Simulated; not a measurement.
# The 1T-ZrSSe bilayer (AA) between two gates, part 2 of 3

How do the bands of the 1T-ZrSSe bilayer (AA) follow a displacement field between two gates?

Plane-wave DFT, PBE-D3(BJ), built-in PAW.

So far. Step 2 (Relaxing the slab): The lattice constant a goes from 3.740 to 3.694 Å.

### Step 3. Gated layer, displacement field 0, start network

The slab is cut off from its images along the normal. Two sheets of opposite charge stand for the gates, so the stack stays neutral in a displacement field; barriers ahead of the sheets keep electrons from leaking to them. The uncharged case sets the zero.

The cell differs from the one that the last finished run ended in (c 50.355 → 48.660 Å).

The input, input.yaml:

```yaml
crystal:
  lattice:
    - [3.6937320077, 0.0, 0.0]
    - [-1.8468660039, 3.1988657535, 0.0]
    - [0.0, 0.0, 48.6603049879]
  atoms:
    - { symbol: Se, position: [0.6666666667, 0.3333333333, 0.4079300367] }
    - { symbol: Zr, position: [0.0, 0.0, 0.4418303312] }
    - { symbol: S, position: [0.3333333333, 0.6666666667, 0.4706602353] }
    - { symbol: Se, position: [0.6666666667, 0.3333333333, 0.5293697804] }
    - { symbol: Zr, position: [0.0, 0.0, 0.5631873919] }
    - { symbol: S, position: [0.3333333333, 0.6666666667, 0.5920699633] }
  periodic: [true, true, false]
  symmetry: { detect: true }
kpoints:
  mp_grid: { grid: [24, 24, 1] }
  band_path:
    path: [[0, 0, 0], [0.5, 0, 0], [0.33333333, 0.33333333, 0], [0, 0, 0]]
    npoints: 16
hamiltonian:
  xc: pbe
  dispersion: d3bj
scf:
  occupations: { method: fermi_dirac, width: 0.02585 }
  convergence: { dr2_threshold: 1.0e-10 }
output:
  forces: true
  eigenvalues: true
  dos: { projected: true, e_range: [-3, 3], de: 0.01 }
  write_potential: true
  write_density: true
  volumetric_format: npy
  elf: true
external_charges:
  - { charge: 0, barrier: 10, axis: 3, height: 32.31, sigma: 0.25 }
  - { charge: 0, barrier: 10, axis: 3, height: 16.35, sigma: 0.25 }
```

Started as:

```sh
dft run input.yaml --threads 4 --pin off --max-ram 8192MiB --backend cpu --events-out ev --progress --plain --runs-dir out
```

Numbers of over 12 decimals in the logs are rounded to 6 here.

The program printed:

```text
[...]
Crystal: 6 atoms, lattice volume = 574.958 Å³
Basis set: ecut = 420 eV, 11263 PW (Γ), exchange–correlation on 50×50×720 points (8 copies of the dense FFT grid, shifted against one another)
Bands: 41, of which v1, the nominal top of the filled ones, is band 34 counted from 1 (33 counted from 0)
Symmetry: 6 space group operations
[...]
k-points: 61 of 576 (time reversal used)
[...]
SCF iter   1: F=—  HF=-21120.557656 eV  |F-HF|=—  |Δ(HF+E_count)|=         —  Δρ=9.51e-4  dr2=3.46e-2  ethr=1.77e-3  ⟨swp⟩=14.8  Hψ=15955  notcnv=0  defer=3
[...]
SCF iter  13: F=-21120.558419 eV  HF=-21120.558419 eV  |F-HF|=5.82e-10  |Δ(HF+E_count)|=   2.15e-9  Δρ=3.87e-8  dr2=3.14e-11  ethr=1.00e-12  ⟨swp⟩=21.7  Hψ=18622  notcnv=0
SCF 1 converged in 13 iterations: F = -21120.558419 eV  dr2 = 3.14e-11
[...]
NSCF: frozen V_eff on 49 k-points
SCF converged after 13 iterations
Free energy (F): -21120.558419 eV
[...]
Internal energy: -21120.558419 eV  (E = F + TS)
E sigma→0 (E₀):  -21120.558419 eV
Entropy (-TS):   -0.000000 eV (-0.000 meV/atom)
Fermi energy:    -5.490688 eV
[...]
--- Forces (eV/Å), atoms and charges each counted from 1 ---
  atom   1  Se    -0.00000000    -0.00000000     0.00358740
  atom   2  Zr    -0.00000000     0.00000000     0.00263685
  atom   3  S      0.00000000     0.00000000     0.00029771
  atom   4  Se     0.00000000    -0.00000000    -0.00269241
  atom   5  Zr    -0.00000000     0.00000000     0.00198056
  atom   6  S     -0.00000000     0.00000000    -0.00360294
  external charge   1     0.00000000     0.00000000     0.00394130
  external charge   2     0.00000000     0.00000000    -0.00614680
  max |Σ_I F_I| component, the external charges' with the atoms': 1.67e-6 eV/Å
--- Band table (eV; the first three rows and the last of 61) ---
  k-point 0: bands = [... 30 lower, -5.8520, -5.8520, -5.7390, -5.7390, -4.5388, -4.5388, -4.5137, -4.5137, ... 3 higher]
  k-point 1: bands = [... 30 lower, -6.0077, -5.9247, -5.8941, -5.8075, -4.5040, -4.4737, -4.4610, -4.4312, ... 3 higher]
  k-point 2: bands = [... 30 lower, -6.3362, -6.1885, -6.0959, -5.9717, -4.4692, -4.4385, -4.2651, -4.2367, ... 3 higher]
  k-point 60: bands = [... 30 lower, -7.9032, -7.8682, -7.7974, -7.6051, -3.7534, -3.7263, -3.3773, -3.2129, ... 3 higher]
```

Elapsed: 36 s, on 4 threads of Intel Xeon 6975P-C (Granite Rapids), shared host; peak memory 1.8 GiB; 2.3 min of CPU time.

In the SCF lines HF is the Harris–Foulkes energy and dr2 the Hartree energy of the density residual, in eV; the loop may stop once dr2 is under the threshold and the program's other checks hold. Hψ counts applications of the Hamiltonian.

This step gave:

| Property | Result |
| --- | --- |
| gap along the path | 0.5288 eV |
| smallest direct gap along the path | 1.200 eV |
| gap, the smaller of path and mesh | 0.5288 eV |
| potential beyond the upper barrier and gate, less the barrier, from the Fermi level | 5.482 eV |

Running mean over a fixed 2.6 Å (it still follows the layers) of the planar mean; beyond a gate it holds the 10 eV model barrier. Table of electron's electrostatic potential energy less the Fermi level by z:

z (Å), electron's electrostatic potential energy less the Fermi level (eV) and a bar from the least value:
```
        4       15.5 ##############################
        6       15.5 ##############################
        8       15.5 ##############################
       10       15.5 ##############################
       12       15.5 ##############################
       14       15.5 ##############################
       16       11.9 #########################
       18        4.5 ################
       20       -3.3 #######
       22       -8.5 
       24        0.6 ###########
       26       -4.0 ######
       28       -8.4 
       30        2.2 #############
       32        9.3 ######################
       34       15.5 ##############################
       36       15.5 ##############################
       38       15.5 ##############################
       40       15.5 ##############################
       42       15.5 ##############################
       44       15.5 ##############################
```

The density of states has structure finer than the step of the table below, so its rows give means over 0.2 eV, whole bins alone (the curve runs from -3 to 2.28 eV). Peaks (eV: height): -2.98: 12.6, -2.95: 12.9, -2.73: 9.82, -2.53: 7.76, -2.40: 7.76, -1.51: 8.57, -1.26: 9.73.

Table of density of states by energy, zero at the Fermi level of the run, which the smearing sets inside the gap; means over each step:

```csv
energy (eV),density of states (states/eV a cell)
-2.8,6.10
-2.6,6.52
-2.4,3.93
-2.2,3.23
-2.0,5.51
-1.8,5.58
-1.6,6.41
-1.4,6.49
-1.2,5.54
-1.0,2.53
-0.8,2.53
-0.6,0.968
-0.4,0.471
-0.2,0.0374
0.0,0
0.2,0.0448
0.4,1.71
0.6,2.64
0.8,3.15
1.0,5.11
1.2,4.88
1.4,2.83
1.6,2.97
1.8,3.03
2.0,4.07
```

Projected DOS per atom over height of the atomic layer and energy from the Fermi level. Layers: Se Zr S Se Zr S from below.

Values in states/eV, 22 rows by 6 columns, each cell a mean:
```
0.38 1.91 0.26 0.36 1.90 0.26
0.28 1.29 0.21 0.27 1.29 0.22
0.20 1.09 0.14 0.19 1.12 0.17
0.17 1.04 0.12 0.16 1.04 0.12
0.25 1.86 0.20 0.23 1.81 0.21
0.22 1.80 0.22 0.22 1.87 0.23
0.15 1.09 0.19 0.15 1.09 0.19
0.10 0.84 0.16 0.10 0.85 0.16
0.01 0.11 0.02 0.01 0.14 0.03
0.00 0.00 0.00 0.00 0.00 0.00
0.04 0.00 0.02 0.02 0.00 0.01
0.19 0.04 0.09 0.17 0.03 0.09
0.58 0.13 0.29 0.54 0.09 0.33
0.67 0.17 0.38 0.69 0.16 0.39
1.60 0.34 0.81 1.49 0.33 0.75
2.00 0.45 0.93 1.93 0.41 0.94
1.67 0.41 0.80 1.65 0.39 0.79
1.61 0.42 0.67 1.53 0.36 0.74
1.17 0.37 0.45 1.02 0.30 0.56
1.04 0.48 0.63 0.94 0.45 0.53
1.15 0.76 1.34 1.87 0.98 1.13
1.01 0.85 1.29 0.63 1.31 2.64
```
Columns: height of the atomic layer (Å) from 19.9 to 28.8 (not evenly spaced); rows upwards: energy from the Fermi level (eV) from -2.98 to 2.27.

The electronic bands at the labelled points (eV, zero at the Fermi level of the run, which the smearing sets inside the gap):

```csv
point,band 31,band 32,band 33,band 34,band 35,band 36,band 37,band 38
Γ,-0.36,-0.36,-0.25,-0.25,0.95,0.95,0.98,0.98
halfway,-1.32,-1.28,-1.14,-0.94,0.69,0.74,2.10,2.15
M,-2.11,-1.51,-1.41,-1.23,0.28,0.38,2.63,2.64
halfway,-2.43,-2.17,-1.95,-1.73,0.99,1.17,2.51,2.53
K,-2.41,-2.38,-2.31,-2.11,1.74,1.76,2.11,2.28
halfway,-1.91,-1.85,-1.22,-1.09,1.20,1.29,1.63,1.79
Γ,-0.36,-0.36,-0.25,-0.25,0.95,0.95,0.98,0.98
```

Valence density in the ca plane at fractional y = 0.000, with atoms of Zr within 0.2 Å of it. It is the smooth field of the valence electrons, not physical close to the nuclei.

Values in e/Å³, 6 rows by 16 columns, each cell a mean:
```
0.0 0.0 0.0 0.0 0.0 0.1 0.8 3.3 0.6 0.0 0.0 0.1 1.0 3.3 0.5 0.0
0.0 0.0 0.0 0.0 0.0 0.2 0.3 0.6 0.3 0.1 0.0 0.2 0.3 0.6 0.3 0.1
0.0 0.0 0.0 0.0 0.1 0.3 0.3 0.2 0.3 0.2 0.1 0.3 0.3 0.2 0.3 0.2
0.0 0.0 0.0 0.0 0.0 0.3 0.3 0.2 0.3 0.2 0.1 0.3 0.3 0.2 0.3 0.2
0.0 0.0 0.0 0.0 0.0 0.1 0.4 1.3 0.3 0.1 0.0 0.1 0.4 1.3 0.3 0.1
0.0 0.0 0.0 0.0 0.0 0.1 1.0 3.7 0.8 0.0 0.0 0.1 1.3 3.6 0.6 0.0
```
Columns run along c (16.0 Å, from fractional 0.29 to 0.62 of the cell), rows up along a (3.7 Å). Atoms in or near the plane, at fractional coordinates: Zr at (0.44, 0.00), Zr at (0.56, 0.00).

ELF in the ca plane at fractional y = 0.000, with atoms of Zr within 0.2 Å of it. It is the smooth field of the valence electrons, not physical close to the nuclei.

Ten even steps from '0' (0.00) to '9' (0.79), each cell a mean:
```
00000000000000111288588200000001116967930000
00000000000001243248994122100023423899622321
00000000000124677523332576300257763233246753
00000000001257899852126898610378986312589986
00000000001468999874248999711489997423799997
00000000001368999863237999610489997423699997
00000000000246788731124788510368874211368875
00000000000013455336763244200135532576324532
00000000000000121179897111000012215999821110
00000000000000010287279200000000017824940000
```
Columns run along c (16.0 Å, from fractional 0.29 to 0.62 of the cell), rows up along a (3.7 Å). Atoms in or near the plane, at fractional coordinates: Zr at (0.44, 0.00), Zr at (0.56, 0.00).

Electrostatic potential energy in the ca plane at fractional y = 0.000, with atoms of Zr within 0.2 Å of it. With pseudopotentials it is smooth inside the atoms' cores, unlike the true potential.

Ten even steps from '0' (-69 eV) to '9' (10 eV), each cell a mean:
```
99999998888888887630003678888888874000267888
99999998888888888753235788888888876422577888
99999998888888888776667788888888877666778888
99999998888888877777777788888887777777778888
99999998888888877788888778888887778888877788
99999998888888877788888778888887778888877888
99999998888888888777777788888888877777778888
99999998888888888765456788888888877544678888
99999998888888888741014778888888875200367888
99999998888888887620002678888888874000157888
```
Columns run along c (16.0 Å, from fractional 0.29 to 0.62 of the cell; values clipped at the 3rd and 97th percentile), rows up along a (3.7 Å). Atoms in or near the plane, at fractional coordinates: Zr at (0.44, 0.00), Zr at (0.56, 0.00).

The gap, the smaller of path and mesh, is 0.529 eV.

### Step 4. Gated layer, displacement field 0.905 V/nm

input.yaml, as its differences from that of step 3:

```diff
@@ -28,3 +28,2 @@
   eigenvalues: true
-  dos: { projected: true, e_range: [-3, 3], de: 0.01 }
   write_potential: true
@@ -32,5 +31,6 @@
   volumetric_format: npy
-  elf: true
 external_charges:
   - { charge: 0, barrier: 10, axis: 3, height: 32.31, sigma: 0.25 }
+  - { charge: -0.005908, axis: 3, height: 33.81, sigma: 0.5 }
   - { charge: 0, barrier: 10, axis: 3, height: 16.35, sigma: 0.25 }
+  - { charge: 0.005908, axis: 3, height: 14.85, sigma: 0.5 }
```

The program printed:

```text
[...]
Crystal: 6 atoms, lattice volume = 574.958 Å³
Basis set: ecut = 420 eV, 11263 PW (Γ), exchange–correlation on 50×50×720 points (8 copies of the dense FFT grid, shifted against one another)
Bands: 41, of which v1, the nominal top of the filled ones, is band 34 counted from 1 (33 counted from 0)
Symmetry: 6 space group operations
[...]
k-points: 61 of 576 (time reversal used)
[...]
SCF iter   1: F=—  HF=-21121.803250 eV  |F-HF|=—  |Δ(HF+E_count)|=         —  Δρ=2.21e-2  dr2=4.39e0  ethr=3.10e-3  ⟨swp⟩=15.4  Hψ=16926  notcnv=0
[...]
SCF iter  15: F=-21120.556293 eV  HF=-21120.556293 eV  |F-HF|=3.57e-10  |Δ(HF+E_count)|=  2.98e-10  Δρ=5.63e-8  dr2=5.92e-11  ethr=1.00e-12  ⟨swp⟩=24.2  Hψ=19561  notcnv=0
SCF 1 converged in 15 iterations: F = -21120.556293 eV  dr2 = 5.92e-11
[...]
SCF converged after 15 iterations
Free energy (F): -21120.556293 eV
[...]
Internal energy: -21120.556293 eV  (E = F + TS)
E sigma→0 (E₀):  -21120.556293 eV
Entropy (-TS):   -0.000000 eV (-0.000 meV/atom)
Fermi energy:    -5.500152 eV
[...]
--- Forces (eV/Å), atoms and charges each counted from 1 ---
  atom   1  Se     0.00000000    -0.00000000    -0.00853099
  atom   2  Zr    -0.00000000     0.00000000     0.02889560
  atom   3  S      0.00000000     0.00000000    -0.01389867
  atom   4  Se    -0.00000000    -0.00000000    -0.01316960
  atom   5  Zr    -0.00000000     0.00000000     0.03100854
  atom   6  S     -0.00000000     0.00000000    -0.02152757
  external charge   1     0.00000000     0.00000000     0.00372134
  external charge   2     0.00000000     0.00000000    -0.00026735
  external charge   3     0.00000000     0.00000000    -0.00649824
  external charge   4     0.00000000     0.00000000     0.00026713
  max |Σ_I F_I| component, the external charges' with the atoms': 1.95e-7 eV/Å
--- Band table (eV; the first three rows and the last of 61) ---
  k-point 0: bands = [... 30 lower, -5.8597, -5.8597, -5.7470, -5.7470, -4.5644, -4.5644, -4.4992, -4.4992, ... 3 higher]
  k-point 1: bands = [... 30 lower, -6.0129, -5.9325, -5.9041, -5.8153, -4.5280, -4.4850, -4.4609, -4.4185, ... 3 higher]
  k-point 2: bands = [... 30 lower, -6.3145, -6.2122, -6.1038, -5.9795, -4.4933, -4.4257, -4.2891, -4.2243, ... 3 higher]
  k-point 60: bands = [... 30 lower, -7.8966, -7.8960, -7.8039, -7.6099, -3.7794, -3.7100, -3.3826, -3.2235, ... 3 higher]
```

The job ended after 37 s (4 threads; peak memory 1.6 GiB).

This step gave:

```yaml
gap_along_the_path: 0.5262 eV
smallest_direct_gap_along_the_path: 1.183 eV
gap_the_smaller_of_path_and_mesh: 0.5262 eV
potential_beyond_the_upper_barrier_and_gate_less_the_barrier_from_the_fermi_level: 5.895 eV
```

The electronic bands at the labelled points (eV, zero at the Fermi level of the run, which the smearing sets inside the gap):

```csv
point,band 31,band 32,band 33,band 34,band 35,band 36,band 37,band 38
Γ,-0.36,-0.36,-0.25,-0.25,0.94,0.94,1.00,1.00
halfway,-1.32,-1.28,-1.14,-0.93,0.68,0.76,2.09,2.17
M,-2.12,-1.51,-1.41,-1.23,0.28,0.39,2.61,2.67
halfway,-2.43,-2.17,-1.95,-1.73,0.99,1.18,2.49,2.56
K,-2.40,-2.40,-2.30,-2.11,1.72,1.79,2.12,2.28
halfway,-1.89,-1.87,-1.23,-1.08,1.19,1.31,1.63,1.79
Γ,-0.36,-0.36,-0.25,-0.25,0.94,0.94,1.00,1.00
```

The gap, the smaller of path and mesh, is 0.526 eV.

### Step 5. Gated layer, displacement field 1.81 V/nm

input.yaml, as its differences from that of step 4:

```diff
@@ -33,4 +33,4 @@
   - { charge: 0, barrier: 10, axis: 3, height: 32.31, sigma: 0.25 }
-  - { charge: -0.005908, axis: 3, height: 33.81, sigma: 0.5 }
+  - { charge: -0.011816, axis: 3, height: 33.81, sigma: 0.5 }
   - { charge: 0, barrier: 10, axis: 3, height: 16.35, sigma: 0.25 }
-  - { charge: 0.005908, axis: 3, height: 14.85, sigma: 0.5 }
+  - { charge: 0.011816, axis: 3, height: 14.85, sigma: 0.5 }
```

The program printed:

```text
[...]
Crystal: 6 atoms, lattice volume = 574.958 Å³
Basis set: ecut = 420 eV, 11263 PW (Γ), exchange–correlation on 50×50×720 points (8 copies of the dense FFT grid, shifted against one another)
Bands: 41, of which v1, the nominal top of the filled ones, is band 34 counted from 1 (33 counted from 0)
Symmetry: 6 space group operations
[...]
k-points: 61 of 576 (time reversal used)
[...]
--- Band table (eV; the first three rows and the last of 61) ---
  k-point 0: bands = [... 30 lower, -5.8897, -5.8897, -5.7343, -5.7343, -4.6070, -4.6070, -4.4691, -4.4691, ... 3 higher]
  k-point 1: bands = [... 30 lower, -6.0409, -5.9620, -5.8927, -5.8031, -4.5701, -4.5272, -4.4314, -4.3889, ... 3 higher]
  k-point 2: bands = [... 30 lower, -6.2940, -6.2287, -6.1323, -5.9681, -4.5355, -4.3962, -4.3317, -4.1947, ... 3 higher]
  k-point 60: bands = [... 30 lower, -7.9433, -7.8822, -7.7921, -7.6079, -3.8210, -3.6793, -3.4050, -3.2224, ... 3 higher]
[key lines of the parts left out:]
SCF converged after 16 iterations
Free energy (F): -21120.549708 eV
Fermi energy:    -5.508813 eV
```

The job ended after 38 s (4 threads; peak memory 1.6 GiB).

The electronic bands at the labelled points (eV, zero at the Fermi level of the run, which the smearing sets inside the gap):

```csv
point,band 31,band 32,band 33,band 34,band 35,band 36,band 37,band 38
Γ,-0.38,-0.38,-0.23,-0.23,0.90,0.90,1.04,1.04
halfway,-1.34,-1.30,-1.13,-0.92,0.65,0.80,2.06,2.20
M,-2.13,-1.50,-1.43,-1.22,0.26,0.42,2.57,2.71
halfway,-2.44,-2.17,-1.96,-1.72,0.97,1.20,2.46,2.59
K,-2.43,-2.37,-2.28,-2.10,1.69,1.83,2.10,2.29
halfway,-1.93,-1.84,-1.25,-1.06,1.16,1.33,1.63,1.81
Γ,-0.38,-0.38,-0.23,-0.23,0.90,0.90,1.04,1.04
```

The gap, the smaller of path and mesh, is 0.484 eV.

### Step 6. Gated layer, displacement field 2.71 V/nm

input.yaml, as its differences from that of step 5:

```diff
@@ -33,4 +33,4 @@
   - { charge: 0, barrier: 10, axis: 3, height: 32.31, sigma: 0.25 }
-  - { charge: -0.011816, axis: 3, height: 33.81, sigma: 0.5 }
+  - { charge: -0.017724, axis: 3, height: 33.81, sigma: 0.5 }
   - { charge: 0, barrier: 10, axis: 3, height: 16.35, sigma: 0.25 }
-  - { charge: 0.011816, axis: 3, height: 14.85, sigma: 0.5 }
+  - { charge: 0.017724, axis: 3, height: 14.85, sigma: 0.5 }
```

The program printed:

```text
[...]
Crystal: 6 atoms, lattice volume = 574.958 Å³
Basis set: ecut = 420 eV, 11263 PW (Γ), exchange–correlation on 50×50×720 points (8 copies of the dense FFT grid, shifted against one another)
Bands: 41, of which v1, the nominal top of the filled ones, is band 34 counted from 1 (33 counted from 0)
Symmetry: 6 space group operations
[...]
k-points: 61 of 576 (time reversal used)
[...]
--- Band table (eV; the first three rows and the last of 61) ---
  k-point 0: bands = [... 30 lower, -5.9297, -5.9297, -5.7132, -5.7132, -4.6506, -4.6506, -4.4393, -4.4393, ... 3 higher]
  k-point 1: bands = [... 30 lower, -6.0793, -6.0015, -5.8720, -5.7824, -4.6138, -4.5708, -4.4018, -4.3593, ... 3 higher]
  k-point 2: bands = [... 30 lower, -6.2815, -6.2322, -6.1710, -5.9481, -4.5792, -4.3756, -4.3667, -4.1652, ... 3 higher]
  k-point 60: bands = [... 30 lower, -7.9956, -7.8616, -7.7766, -7.6004, -3.8640, -3.6488, -3.4387, -3.2526, ... 3 higher]
[key lines of the parts left out:]
SCF converged after 17 iterations
Free energy (F): -21120.538666 eV
Fermi energy:    -5.516817 eV
```

The job ended after 41 s (4 threads; peak memory 1.6 GiB; 2.6 min of CPU time).

Electronic bands along the path, in eV, zero at the Fermi level of the run, which the smearing sets inside the gap:

```csv
point,band 31,band 32,band 33,band 34,band 35,band 36,band 37,band 38
Γ,-0.41,-0.41,-0.20,-0.20,0.87,0.87,1.08,1.08
halfway,-1.35,-1.33,-1.10,-0.91,0.61,0.83,2.02,2.23
M,-2.15,-1.50,-1.45,-1.20,0.23,0.46,2.54,2.75
halfway,-2.46,-2.16,-1.97,-1.70,0.95,1.23,2.42,2.57
K,-2.48,-2.34,-2.26,-2.08,1.65,1.87,2.08,2.26
halfway,-1.97,-1.81,-1.28,-1.03,1.13,1.35,1.61,1.84
Γ,-0.41,-0.41,-0.20,-0.20,0.87,0.87,1.08,1.08
```

The gap, the smaller of path and mesh, is 0.426 eV.

### Step 7. Gated layer, displacement field 3.62 V/nm

input.yaml, as its differences from that of step 6:

```diff
@@ -28,2 +28,3 @@
   eigenvalues: true
+  dos: { projected: true, e_range: [-3, 3], de: 0.01 }
   write_potential: true
@@ -31,6 +32,7 @@
   volumetric_format: npy
+  elf: true
 external_charges:
   - { charge: 0, barrier: 10, axis: 3, height: 32.31, sigma: 0.25 }
-  - { charge: -0.017724, axis: 3, height: 33.81, sigma: 0.5 }
+  - { charge: -0.023632, axis: 3, height: 33.81, sigma: 0.5 }
   - { charge: 0, barrier: 10, axis: 3, height: 16.35, sigma: 0.25 }
-  - { charge: 0.017724, axis: 3, height: 14.85, sigma: 0.5 }
+  - { charge: 0.023632, axis: 3, height: 14.85, sigma: 0.5 }
```

The program printed:

```text
[...]
Crystal: 6 atoms, lattice volume = 574.958 Å³
Basis set: ecut = 420 eV, 11263 PW (Γ), exchange–correlation on 50×50×720 points (8 copies of the dense FFT grid, shifted against one another)
Bands: 41, of which v1, the nominal top of the filled ones, is band 34 counted from 1 (33 counted from 0)
Symmetry: 6 space group operations
[...]
k-points: 61 of 576 (time reversal used)
[...]
--- Band table (eV; the first three rows and the last of 61) ---
  k-point 0: bands = [... 30 lower, -5.9736, -5.9736, -5.6898, -5.6898, -4.6948, -4.6948, -4.4105, -4.4105, ... 3 higher]
  k-point 1: bands = [... 30 lower, -6.1214, -6.0450, -5.8488, -5.7592, -4.6580, -4.6150, -4.3732, -4.3306, ... 3 higher]
  k-point 2: bands = [... 30 lower, -6.2812, -6.2195, -6.2140, -5.9254, -4.6235, -4.4201, -4.3381, -4.1365, ... 3 higher]
  k-point 60: bands = [... 30 lower, -8.0497, -7.8368, -7.7607, -7.5889, -3.9074, -3.6192, -3.4782, -3.2872, ... 3 higher]
[key lines of the parts left out:]
SCF converged after 16 iterations
Free energy (F): -21120.523173 eV
Fermi energy:    -5.525022 eV
```

The job ended after 39 s (4 threads; peak memory 1.8 GiB; 2.6 min of CPU time).

The gap, the smaller of path and mesh, is 0.363 eV.

[end of part 2 of 3]

[Logs are printed without paths, hosts, clocks, repeated set-up lines and the standing remarks that a program may print on its own settings, such as how far it seeks lower states.]

[Hosts, paths, dates, database ids (printed as entryN), source tags and the programs' standing remarks are cut or masked in the printed files.]

[Maps of the electrostatic potential energy from the program leave out the sawtooth potential of an applied field or a dipole correction, so their vacuum need not be flat; planar profiles and work functions include it.]

[The density of states shown here was stored with 400 of the rows of the run's finer table, so its peaks can read low, often by over a quarter, or be missed, and its means over a window can be off by a tenth or more.]
